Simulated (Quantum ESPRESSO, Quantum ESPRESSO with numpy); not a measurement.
# AlN (6H polytype, cell built by hand): band edges, effective masses and transport, part 6 of 6

How do electrons and holes move in AlN (6H polytype, cell built by hand)? Find the band edges, their curvature and the transport coefficients against doping.

Quantum ESPRESSO 7.5; DFT PBEsol, scalar-relativistic, plane waves, GBRV ultrasoft pseudopotentials.

So far, gap on the ground-state mesh (eV): step 2 (a first look on a coarse mesh) 3.67; step 3 (relaxing the structure) 3.80. The relaxed cell has a = 3.102, c = 15.116 Å (conventional setting).

## 7. Effective masses

Central differences along 13 directions give the curvature at each extremum. Two step lengths are used, which the caption names.

File bands.in:

```
 &control
  verbosity = 'high'
    calculation='bands',
    prefix='x',
    outdir='./tmp',
    pseudo_dir='./pseudo',
 /
 &system
  nbnd = 42
    ibrav=0,
    nat=12,
    ntyp=2,
    ecutwfc=45.0,
    ecutrho=270.0,
    occupations='fixed',
 /
 &electrons
  diago_full_acc = .true.
  diago_thr_init = 1.0d-9
    conv_thr=1.0d-12,
    mixing_beta=0.7,
    electron_maxstep=100,
 /
ATOMIC_SPECIES
 Al     26.9815  Al.upf
 N      14.0070  N.upf
CELL_PARAMETERS angstrom
     3.101973271    0.000000000    0.000000000
    -1.550986636    2.686387654    0.000000000
     0.000000000    0.000000000   15.116154036
ATOMIC_POSITIONS crystal
 Al     0.000000000   0.000000000   0.000127039
 Al     0.333333333   0.666666667   0.165897455
 Al     0.666666667   0.333333333   0.333041450
 Al     0.000000000   0.000000000   0.500127039
 Al     0.666666667   0.333333333   0.665897455
 Al     0.333333333   0.666666667   0.833041450
 N      0.000000000   0.000000000   0.125305106
 N      0.333333333   0.666666667   0.291759896
 N      0.666666667   0.333333333   0.458869054
 N      0.000000000   0.000000000   0.625305106
 N      0.666666667   0.333333333   0.791759896
 N      0.333333333   0.666666667   0.958869054
K_POINTS crystal
 159
   0.000000000 -0.500000000  0.000000000 1
   0.019747775 -0.509873888  0.000000000 1
   0.000000000 -0.482897925  0.000000000 1
   0.000000000 -0.500000000  0.096232425 1
   0.013963786 -0.494888900  0.000000000 1
   0.013963786 -0.519074886  0.000000000 1
   0.013963786 -0.506981893  0.068046601 1
   0.013963786 -0.506981893 -0.068046601 1
      [... 151 more points cut here ...]
```

Command:

```console
$ OMP_NUM_THREADS=1 mpirun -n 4 pw.x -nk 4 -in bands.in > bands.out
```

The program printed:

```text
[banner, memory and clock lines left out]
Program PWSCF v.7.5

     Atomic positions and unit cell read from directory:
     ./tmp/x.save/

     Message from routine setup:
     using ibrav=0 with symmetry is DISCOURAGED, use correct ibrav instead

     G-vector sticks info

     bravais-lattice index     =            0
     lattice parameter (alat)  =       5.8619  a.u.
     unit-cell volume          =     850.0503 (a.u.)^3
     number of atoms/cell      =           12
     number of atomic types    =            2
     number of electrons       =        48.00
     number of Kohn-Sham states=           42
     kinetic-energy cutoff     =      45.0000  Ry
     charge density cutoff     =     270.0000  Ry
     Exchange-correlation= SLA  PW   PSX  PSC
                           (   1   4  10   8   0   0   0)

     celldm(1)=   5.861880  celldm(2)=   0.000000  celldm(3)=   0.000000
     celldm(4)=   0.000000  celldm(5)=   0.000000  celldm(6)=   0.000000

     crystal axes: (cart. coord. in units of alat)
               a(1) = (   1.000000   0.000000   0.000000 )
               a(2) = (  -0.500000   0.866025   0.000000 )
               a(3) = (   0.000000   0.000000   4.873077 )

     reciprocal axes: (cart. coord. in units 2 pi/alat)
               b(1) = (  1.000000  0.577350 -0.000000 )
               b(2) = (  0.000000  1.154701  0.000000 )
               b(3) = (  0.000000 -0.000000  0.205209 )

     PseudoPot. # 1 for Al read from file:
     ./pseudo/Al.upf
     Pseudo is Ultrasoft + core correction, Zval =  3.0
     Using radial grid of  893 points,  3 beta functions with:
                l(1) =   0
                l(2) =   1
                l(3) =   2
     Q(r) pseudized with  8 coefficients,  rinner =    0.900   0.900   0.900
                                                       0.900   0.900

     PseudoPot. # 2 for N  read from file:
     ./pseudo/N.upf
     Pseudo is Ultrasoft + core correction, Zval =  5.0
     Using radial grid of  729 points,  4 beta functions with:
                l(1) =   0
                l(2) =   0
                l(3) =   1
                l(4) =   1
     Q(r) pseudized with  8 coefficients,  rinner =    0.900   0.900   0.900

     atomic species   valence    mass     pseudopotential
     Al                3.00    26.98150     Al( 1.00)
     N                 5.00    14.00700     N ( 1.00)

     12 Sym. Ops. (no inversion) found ( 6 have fractional translation)

   Cartesian axes

     site n.     atom                  positions (alat units)
         1        Al     tau(   1) = (   0.0000000   0.0000000   0.0006191  )
         2        Al     tau(   2) = (  -0.0000000   0.5773503   0.8084310  )
         3        Al     tau(   3) = (   0.5000000   0.2886751   1.6229366  )
         4        Al     tau(   4) = (   0.0000000   0.0000000   2.4371575  )
         5        Al     tau(   5) = (   0.5000000   0.2886751   3.2449695  )
         6        Al     tau(   6) = (  -0.0000000   0.5773503   4.0594750  )
         7        N      tau(   7) = (   0.0000000   0.0000000   0.6106214  )
         8        N      tau(   8) = (  -0.0000000   0.5773503   1.4217684  )
         9        N      tau(   9) = (   0.5000000   0.2886751   2.2361041  )
        10        N      tau(  10) = (   0.0000000   0.0000000   3.0471598  )
        11        N      tau(  11) = (   0.5000000   0.2886751   3.8583068  )
        12        N      tau(  12) = (  -0.0000000   0.5773503   4.6726426  )

   Crystallographic axes

     site n.     atom                  positions (cryst. coord.)
         1        Al     tau(   1) = (  0.0000000  0.0000000  0.0001270  )
         2        Al     tau(   2) = (  0.3333333  0.6666667  0.1658975  )
         3        Al     tau(   3) = (  0.6666667  0.3333333  0.3330415  )
         4        Al     tau(   4) = (  0.0000000  0.0000000  0.5001270  )
         5        Al     tau(   5) = (  0.6666667  0.3333333  0.6658975  )
         6        Al     tau(   6) = (  0.3333333  0.6666667  0.8330415  )
         7        N      tau(   7) = (  0.0000000  0.0000000  0.1253051  )
         8        N      tau(   8) = (  0.3333333  0.6666667  0.2917599  )
         9        N      tau(   9) = (  0.6666667  0.3333333  0.4588691  )
        10        N      tau(  10) = (  0.0000000  0.0000000  0.6253051  )
        11        N      tau(  11) = (  0.6666667  0.3333333  0.7917599  )
        12        N      tau(  12) = (  0.3333333  0.6666667  0.9588691  )

     number of k points=   159
                       cart. coord. in units 2pi/alat
        k(    1) = (   0.0000000  -0.5773503   0.0000000), wk =   0.0125786
        k(    2) = (   0.0197478  -0.5773503   0.0000000), wk =   0.0125786
        k(    3) = (   0.0000000  -0.5576025   0.0000000), wk =   0.0125786
        k(    4) = (   0.0000000  -0.5773503   0.0197478), wk =   0.0125786
        k(    5) = (   0.0139638  -0.5633865   0.0000000), wk =   0.0125786
        k(    6) = (   0.0139638  -0.5913141   0.0000000), wk =   0.0125786
        [...]

                       cryst. coord.
        k(    1) = (   0.0000000  -0.5000000   0.0000000), wk =   0.0125786
        k(    2) = (   0.0197478  -0.5098739   0.0000000), wk =   0.0125786
        k(    3) = (   0.0000000  -0.4828979   0.0000000), wk =   0.0125786
        k(    4) = (   0.0000000  -0.5000000   0.0962324), wk =   0.0125786
        k(    5) = (   0.0139638  -0.4948889   0.0000000), wk =   0.0125786
        k(    6) = (   0.0139638  -0.5190749   0.0000000), wk =   0.0125786
        [...]

     Dense  grid:    63845 G-vectors     FFT dimensions: (  32,  32, 150)

     Smooth grid:    34693 G-vectors     FFT dimensions: (  25,  25, 128)

     Dynamical RAM for                 wfc:       2.78 MB

     Dynamical RAM for     wfc (w. buffer):       2.78 MB

     Dynamical RAM for           str. fact:       1.95 MB

     Dynamical RAM for           local pot:       0.00 MB

     Dynamical RAM for          nlocal pot:       6.74 MB

     Dynamical RAM for                qrad:       1.26 MB

     Dynamical RAM for          rho,v,vnew:       6.44 MB

     Dynamical RAM for           G-vectors:       3.92 MB

     Dynamical RAM for          h,s,v(r/c):       0.32 MB

     Dynamical RAM for          <psi|beta>:       0.07 MB

     Dynamical RAM for                 psi:       5.55 MB

     Dynamical RAM for                hpsi:       5.55 MB

     Dynamical RAM for                spsi:       5.55 MB

     Dynamical RAM for      wfcinit/wfcrot:       5.59 MB

     Dynamical RAM for           addusdens:      16.80 MB

     The potential is recalculated from file :
     ./tmp/x.save/charge-density

     Starting wfcs are   48 randomized atomic wfcs

     Band Structure Calculation
     Davidson diagonalization with overlap

     Computing kpt #:     1  of    40 on this pool

     Computing kpt #:     2  of    40 on this pool

     Computing kpt #:     3  of    40 on this pool

     Computing kpt #:     4  of    40 on this pool

     Computing kpt #:     5  of    40 on this pool

     Computing kpt #:     6  of    40 on this pool

     Computing kpt #:     7  of    40 on this pool

     Computing kpt #:     8  of    40 on this pool

     Computing kpt #:     9  of    40 on this pool

     Computing kpt #:    10  of    40 on this pool

     Computing kpt #:    11  of    40 on this pool

     Computing kpt #:    12  of    40 on this pool

     Computing kpt #:    13  of    40 on this pool

     Computing kpt #:    14  of    40 on this pool

     Computing kpt #:    15  of    40 on this pool

     Computing kpt #:    16  of    40 on this pool

[...]
Computing kpt #:    33  of    40 on this pool

     Computing kpt #:    34  of    40 on this pool

     Computing kpt #:    35  of    40 on this pool

     Computing kpt #:    36  of    40 on this pool

     Computing kpt #:    37  of    40 on this pool

     Computing kpt #:    38  of    40 on this pool

     Computing kpt #:    39  of    40 on this pool

     Computing kpt #:    40  of    40 on this pool

     ethr =  1.00E-09,  avg # of iterations = 57.5

     End of band structure calculation

          k = 0.0000-0.5774 0.0000 (  4328 PWs)   bands (ev):

    -6.1363  -6.0250  -5.9459  -5.6686  -5.6358  -5.4640   0.9613   1.2180
     1.4912   1.6991   2.2144   2.3090   4.0228   4.1619   4.9230   5.0537
     5.1627   5.1863   5.2421   5.5580   5.8667   5.9026   6.0310   6.2818
    10.5214  10.9782  12.2811  12.4442  14.0907  14.1553  14.8924  15.2783
    15.7612  16.2482  16.7501  16.7795  17.7145  17.7216  18.3053  18.8087
    18.8184  18.8791

          k = 0.0197-0.5774 0.0000 (  4326 PWs)   bands (ev):

    -6.1340  -6.0229  -5.9439  -5.6675  -5.6347  -5.4636   0.9658   1.2223
     1.4955   1.7033   2.2171   2.3121   4.0229   4.1648   4.9026   5.0342
     5.1548   5.1795   5.2373   5.5377   5.8629   5.9044   6.0286   6.2657
    10.5377  10.9964  12.2925  12.4629  14.1071  14.1696  14.8923  15.2890
    15.7513  16.2455  16.7450  16.7770  17.6925  17.7199  18.3141  18.7791
    18.8075  18.8656

          k = 0.0000-0.5576 0.0000 (  4338 PWs)   bands (ev):

    -6.1506  -6.0336  -5.9553  -5.6696  -5.6367  -5.4619   0.9721   1.2286
     1.5023   1.7091   2.2209   2.3218   3.9280   4.2448   4.9259   5.0391
     5.1614   5.1889   5.2448   5.5690   5.8688   5.9047   6.0375   6.2835
    10.5328  10.9872  12.2880  12.4500  14.0683  14.1817  14.8933  15.2867
    15.7636  16.2497  16.7459  16.7897  17.7196  17.7259  18.3074  18.7770
    18.8214  18.8821

          k = 0.0000-0.5774 0.0197 (  4348 PWs)   bands (ev):

    -6.1350  -6.0321  -5.9369  -5.6879  -5.6178  -5.4660   0.9638   1.2015
     1.5129   1.7038   2.2067   2.2969   4.0385   4.1760   4.9258   5.0373
     5.1181   5.1564   5.2759   5.5979   5.8162   5.9506   6.0306   6.2775
    10.5277  10.9618  12.2942  12.4483  14.0836  14.1351  14.9268  15.2666
    15.7898  16.1932  16.7577  16.7915  17.7260  17.7418  18.2521  18.6543
    18.8500  18.9621

     [... levels at further points cut ...]
          k = 0.0086-0.0086-0.0086 (  4351 PWs)   bands (ev):

    -8.1923  -7.8319  -7.7384  -6.8187  -6.7204  -6.0767   0.8616   2.1009
     2.3109   4.8298   5.0742   6.2191   6.2239   6.3085   6.3129   6.3975
     6.4017   6.6174   6.6206   6.6506   6.6537   6.7772   6.7853   6.8386
    10.8998  12.2196  12.4266  13.4948  13.7553  13.7943  16.6546  16.7296
    17.1639  17.7599  17.7666  17.9157  18.1051  18.1088  18.2705  18.3294
    18.3392  18.7860

     XML data file, pseudopotentials, collected wavefunctions
```

Elapsed: 1.9 min, on 4 MPI ranks of Arm Neoverse V1, shared host; peak memory 0.08 GiB; 7.6 min of CPU time.

This step gave:

- gap: 3.678 eV
- least direct gap at the extrema: 4.044 eV

Principal masses from central differences at 0.008 and 0.03 1/Å; none where several bands meet, where no mass tensor could be fitted or where the gap at the point is too small for a parabola; 0.04 and 0.08 1/Å away from Γ, extrapolated to zero step, since the plane-wave count jumps with k. Band extrema:

```tsv
band	point	k1	k2	k3	valleys in the zone	degeneracy	E - E_VBM (eV)	direct gap there (eV)	m1 (m_e)	m2 (m_e)	m3 (m_e)	DOS mass of one valley (m_e)	conductivity mass (m_e)	non-parabolicity (1/eV)
conduction	M	0	-0.5	0	3	1	3.678	4.24	0.373	0.534	0.976	0.579	0.538	-
conduction	Γ	0	0	0	1	1	4.044	4.044	0.285	0.288	0.288	0.287	0.287	-
valence	Γ	0	0	0	1	1	0	4.044	0.241	5.04	5.04	1.83	0.661	-
```

Cartesian directions of the cell; blank where a level close by bends the branch within the step. Directional masses, by row:

```tsv
band	point	branch from the edge	offset from the edge (eV)	m along 100 (m_e)	m along 010 (m_e)	m along 001 (m_e)	m along 110 (m_e)	m along 101 (m_e)	m along 011 (m_e)	m along 111 (m_e)
conduction	M	1	0	0.373	0.534	0.976	0.439	0.54	0.69	0.538
conduction	Γ	1	0	0.288	0.288	0.285	0.288	0.286	0.286	0.287
valence	Γ	1	0	4.26	4.26	0.239	4.26	0.454	0.454	0.696
valence	Γ	2	0.0579	-	-	3.96	-	-	-	-
valence	Γ	3	0.0579	0.29	0.29	3.96	0.29	0.538	0.538	0.418
```

The band alignment (eV, zero at the valence-band maximum):

```tsv
	energy (eV)
conduction M	3.68
conduction Γ	4.04
valence Γ	0.00
valence Γ	-0.06
valence Γ	-0.06
```

The refined gap is 3.678 eV, 120 meV under the value on the ground-state mesh, which misses an extremum.

## 8. Boltzmann transport at constant relaxation time

Boltzmann transport with one relaxation time: doping only moves the chemical potential, and τ drops out of the Seebeck and Hall coefficients.

This step: DFT PBEsol, scalar-relativistic, plane waves, GBRV ultrasoft pseudopotentials (Quantum ESPRESSO with numpy post-processing).

Numbers from this step:

| Quantity | Value |
| --- | --- |
| hole density-of-states mass at 300 K | 2.92 m_e, all valleys |
| electron density-of-states mass at 300 K | 1.3 m_e, all valleys; rough where light |
| gap used | 3.678 eV |

Rigid bands, constant relaxation time; rows that the mesh does not resolve are left out; y agrees with x. Transport, by row, the first 40 of 48 rows:

```tsv
T (K)	doping (cm^-3, + holes)	mu - E_VBM (eV)	S x (uV/K)	S z (uV/K)	sigma/tau x (1/(Ω m s))	sigma/tau z (1/(Ω m s))	kappa_e/tau x (W/(m K s))	kappa_e/tau z (W/(m K s))	S² sigma/tau x (W/(m K² s))	S² sigma/tau z (W/(m K² s))	R_H, B along z (cm³/C)	Lorenz number (1e-8 V²/K²)	conductivity mass (m_e)	minority/majority carriers	mean S with tau ~ 1/DOS (uV/K)
300	-1.00e21	3.974	-37.8	-35.8	5.92e19	3.12e19	4.23e14	2.19e14	8.45e10	4.01e10	-0.0061	2.38	0.565	2.20e-68	-23.1
300	-3.00e20	3.813	-73.4	-59.2	1.84e19	1.18e19	1.28e14	7.64e13	9.91e10	4.16e10	-0.0203	2.29	0.522	3.60e-65	-37.7
300	-1.00e20	3.732	-131.1	-134.5	6.28e18	4.18e18	3.86e13	2.28e13	1.08e11	7.56e10	-0.0604	1.99	0.505	2.50e-63	-102.2
300	-3.00e19	3.681	-221.8	-234.6	1.90e18	1.18e18	1.06e13	6.10e12	9.36e10	6.51e10	-0.201	1.82	0.508	6.10e-62	-193.1
300	-1.00e19	3.647	-312.9	-328.9	6.36e17	3.83e17	3.42e12	1.94e12	6.23e10	4.14e10	-0.603	1.77	0.511	6.90e-61	-283.9
300	-3.00e18	3.614	-415.5	-432.7	1.91e17	1.13e17	1.01e12	5.72e11	3.30e10	2.12e10	-2.01	1.75	0.512	8.20e-60	-386.3
300	-1.00e18	3.585	-509.8	-527.4	6.36e16	3.77e16	3.36e11	1.90e11	1.65e10	1.05e10	-6.02	1.74	0.512	7.60e-59	-480.6
300	-1.00e17	3.525	-708.1	-725.8	6.37e15	3.76e15	3.36e10	1.89e10	3.19e9	1.98e9	-60.2	1.74	0.513	7.60e-57	-678.8
300	1.00e17	0.1843	916.1	811.4	6.61e14	2.66e15	5.18e9	1.23e10	5.55e8	1.75e9	70.1	1.9	2.13	7.60e-57	739.3
300	1.00e18	0.1248	717.8	613.1	6.61e15	2.65e16	5.18e10	1.23e11	3.41e9	9.97e9	7.02	1.9	2.13	7.60e-59	541
300	3.00e18	0.0963	623.4	518.7	1.98e16	7.94e16	1.55e11	3.69e11	7.71e9	2.13e10	2.34	1.9	2.13	8.40e-60	446.7
300	1.00e19	0.0648	520.4	415.9	6.63e16	2.62e17	5.16e11	1.22e12	1.80e10	4.53e10	0.702	1.9	2.14	7.50e-61	344.1
300	3.00e19	0.0355	428	323.8	2.00e17	7.67e17	1.53e12	3.61e12	3.66e10	8.04e10	0.234	1.91	2.17	8.00e-62	252.8
300	1.00e20	0.0014	330.5	228.1	6.78e17	2.36e18	4.98e12	1.15e13	7.40e10	1.23e11	0.0706	1.92	2.27	6.50e-63	160.2
300	3.00e20	-0.0343	246.6	151.3	2.13e18	5.95e18	1.44e13	3.07e13	1.29e11	1.36e11	0.0235	1.95	2.48	5.40e-64	94.3
300	1.00e21	-0.085	157.4	85.8	7.87e18	1.36e19	4.92e13	8.24e13	1.95e11	1.00e11	0.00686	2.05	2.88	2.30e-65	64.7
600	-1.00e21	3.966	-74.8	-62.6	5.88e19	3.03e19	8.08e14	3.84e14	3.29e11	1.19e11	-0.0061	2.25	0.571	2.60e-34	-41.4
600	-3.00e20	3.796	-135.5	-119.4	1.82e19	1.09e19	2.36e14	1.30e14	3.35e11	1.55e11	-0.0203	2.11	0.536	2.40e-32	-87.2
600	-1.00e20	3.7	-211.6	-201	6.17e18	3.87e18	7.48e13	4.03e13	2.76e11	1.57e11	-0.0607	1.95	0.521	4.50e-31	-164.3
600	-3.00e19	3.624	-308.6	-302.3	1.86e18	1.17e18	2.17e13	1.15e13	1.77e11	1.07e11	-0.202	1.87	0.518	6.60e-30	-262.6
600	-1.00e19	3.563	-401.4	-396.5	6.22e17	3.89e17	7.15e12	3.78e12	1.00e11	6.12e10	-0.606	1.85	0.518	6.40e-29	-355.8
600	-3.00e18	3.499	-504.5	-500.1	1.87e17	1.17e17	2.14e12	1.13e12	4.75e10	2.92e10	-2.02	1.84	0.518	7.30e-28	-459.1
600	-1.00e18	3.442	-599	-594.7	6.22e16	3.89e16	7.11e11	3.75e11	2.23e10	1.38e10	-6.06	1.83	0.517	6.60e-27	-553.6
600	-1.00e17	3.323	-797.3	-793.1	6.22e15	3.89e15	7.11e10	3.74e10	3.96e9	2.45e9	-60.6	1.83	0.517	6.70e-25	-752
600	1.00e17	0.4445	1019	931.2	8.03e14	1.44e15	9.64e9	1.45e10	8.34e8	1.25e9	66.8	1.85	2.78	6.70e-25	881.3
600	1.00e18	0.3254	820.8	732.8	8.03e15	1.44e16	9.64e10	1.45e11	5.41e9	7.73e9	6.68	1.85	2.78	6.70e-27	682.9
600	3.00e18	0.2686	726.2	638.2	2.41e16	4.31e16	2.89e11	4.33e11	1.27e10	1.76e10	2.23	1.85	2.78	7.40e-28	588.4
600	1.00e19	0.2062	622.5	534.7	8.03e16	1.43e17	9.64e11	1.44e12	3.11e10	4.10e10	0.668	1.85	2.78	6.60e-29	485.1
600	3.00e19	0.1489	528	440.7	2.41e17	4.27e17	2.89e12	4.32e12	6.73e10	8.30e10	0.222	1.85	2.79	7.30e-30	391.7
600	1.00e20	0.0852	424.7	339.4	8.09e17	1.39e18	9.67e12	1.42e13	1.46e11	1.60e11	0.0666	1.86	2.81	6.40e-31	292.3
600	3.00e20	0.0241	331.4	251	2.46e18	3.92e18	2.92e13	4.17e13	2.70e11	2.47e11	0.0221	1.89	2.87	6.50e-32	209.3
600	1.00e21	-0.052	231.3	165.6	8.50e18	1.11e19	1.01e14	1.30e14	4.54e11	3.04e11	0.0065	1.97	3.01	4.50e-33	138.4
900	-1.00e21	3.951	-107.2	-85.6	5.84e19	2.89e19	1.14e15	4.89e14	6.71e11	2.12e11	-0.00611	2.12	0.581	8.80e-23	-62.8
900	-3.00e20	3.767	-182.1	-162	1.80e19	1.01e19	3.35e14	1.62e14	5.97e11	2.66e11	-0.0203	2	0.55	3.20e-21	-127.3
900	-1.00e20	3.651	-265.7	-247.8	6.07e18	3.56e18	1.09e14	5.34e13	4.28e11	2.19e11	-0.0609	1.92	0.539	4.30e-20	-209.6
900	-3.00e19	3.546	-365.3	-349	1.83e18	1.08e18	3.24e13	1.58e13	2.44e11	1.32e11	-0.203	1.89	0.535	5.50e-19	-309.4
900	-1.00e19	3.458	-458.8	-443	6.10e17	3.63e17	1.07e13	5.23e12	1.28e11	7.13e10	-0.608	1.88	0.534	5.10e-18	-403
900	-3.00e18	3.363	-562.1	-546.5	1.83e17	1.09e17	3.22e12	1.57e12	5.79e10	3.26e10	-2.03	1.87	0.534	5.80e-17	-506.4
900	-1.00e18	3.278	-656.6	-641.1	6.10e16	3.64e16	1.07e12	5.22e11	2.63e10	1.50e10	-6.08	1.87	0.533	5.20e-16	-600.9
900	-1.00e17	3.099	-855	-839.5	6.10e15	3.64e15	1.07e11	5.21e10	4.46e9	2.56e9	-60.8	1.87	0.533	5.20e-14	-799.3
```

Mean of the diagonal. Seebeck coefficient against p-type doping:

```tsv
p-type doping (cm^-3)	300 K (μV/K)	600 K (μV/K)	900 K (μV/K)
1.0e17	881	990	1047
1.0e18	683	792	849
3.0e18	588	697	754
1.0e19	486	593	650
3.0e19	393	499	556
1.0e20	296	396	453
3.0e20	215	305	359
1.0e21	134	209	260
```

Density of states against energy, zero at the valence-band maximum; read off at these points:

energy (eV), density of states (states/eV/cell) and a bar:
```
   -1.500        8.0 ###################
   -1.250       10.9 #########################
   -1.220       11.9 ############################
   -1.000       10.3 ########################
   -0.820       12.9 ##############################
   -0.750       12.5 #############################
   -0.500        8.0 ###################
   -0.250        5.1 ############
    0.000        0.2 
    0.250        0.0 
    0.500        0.0 
    0.750        0.0 
    1.000        0.0 
    1.250        0.0 
    1.500        0.0 
    1.750        0.0 
    2.000        0.0 
    2.250        0.0 
    2.500        0.0 
    2.750        0.0 
    3.000        0.0 
    3.250        0.0 
    3.500        0.0 
    3.750        0.3 #
    4.000        0.7 ##
    4.250        1.1 ###
    4.500        1.2 ###
    4.750        1.5 ####
    5.000        1.7 ####
```

Settings: bands on 18×18×4 points, 756 star functions (5 a point), sums on 121×121×20; no shift of the gap.

The thermal density-of-states mass of electrons, 1.3 mₑ, agrees with 1.2 mₑ from the curvature and the valley count.

## 9. Outcome

| Item | Value |
| --- | --- |
| gap | 3.678 eV, indirect |
| valence-band maximum | Γ |
| conduction-band minimum | M |
| electron masses (mₑ) | 0.373, 0.534, 0.976 |
| electron valleys | 3 |
| hole masses (mₑ) | 0.241, 5.04, 5.04 |
| Seebeck coefficient at 300 K, n-type 1e19 cm⁻³ (x, y, z) | -313, -313, -329 µV/K |
| Seebeck coefficient at 300 K, p-type 1e19 cm⁻³ (x, y, z) | 520, 520, 416 µV/K |

AlN (6H polytype, cell built by hand) has an indirect gap of 3.68 eV at this level, from Γ to M, with conductivity masses of 0.54 mₑ (from the curvature) for electrons and 0.66 mₑ for holes. The conduction valley is anisotropic: its heaviest mass is 2.6 times its lightest. At 1e20 cm⁻³ and 300 K the power factor over τ is about equal for electrons and holes. Between 1e17 and 1e18 cm⁻³ the Seebeck coefficient of holes falls by 198 µV/K, the (k/e) ln 10 = 198 µV/K a decade of a non-degenerate gas. Semilocal functionals usually give gaps that are too small, and light masses that are too light along with them. The cell was built by hand with ideal stacking and relaxed free-standing, without a substrate.

[Launcher and loader lines and one remark on files are left out of these logs.]

[Logs are printed without paths, hosts, clocks, repeated set-up lines and the standing remarks that a program may print on its own settings, such as how far it seeks lower states.]

[Hosts, paths, dates, database ids (printed as entryN), source tags and the programs' standing remarks are cut or masked in the printed files.]
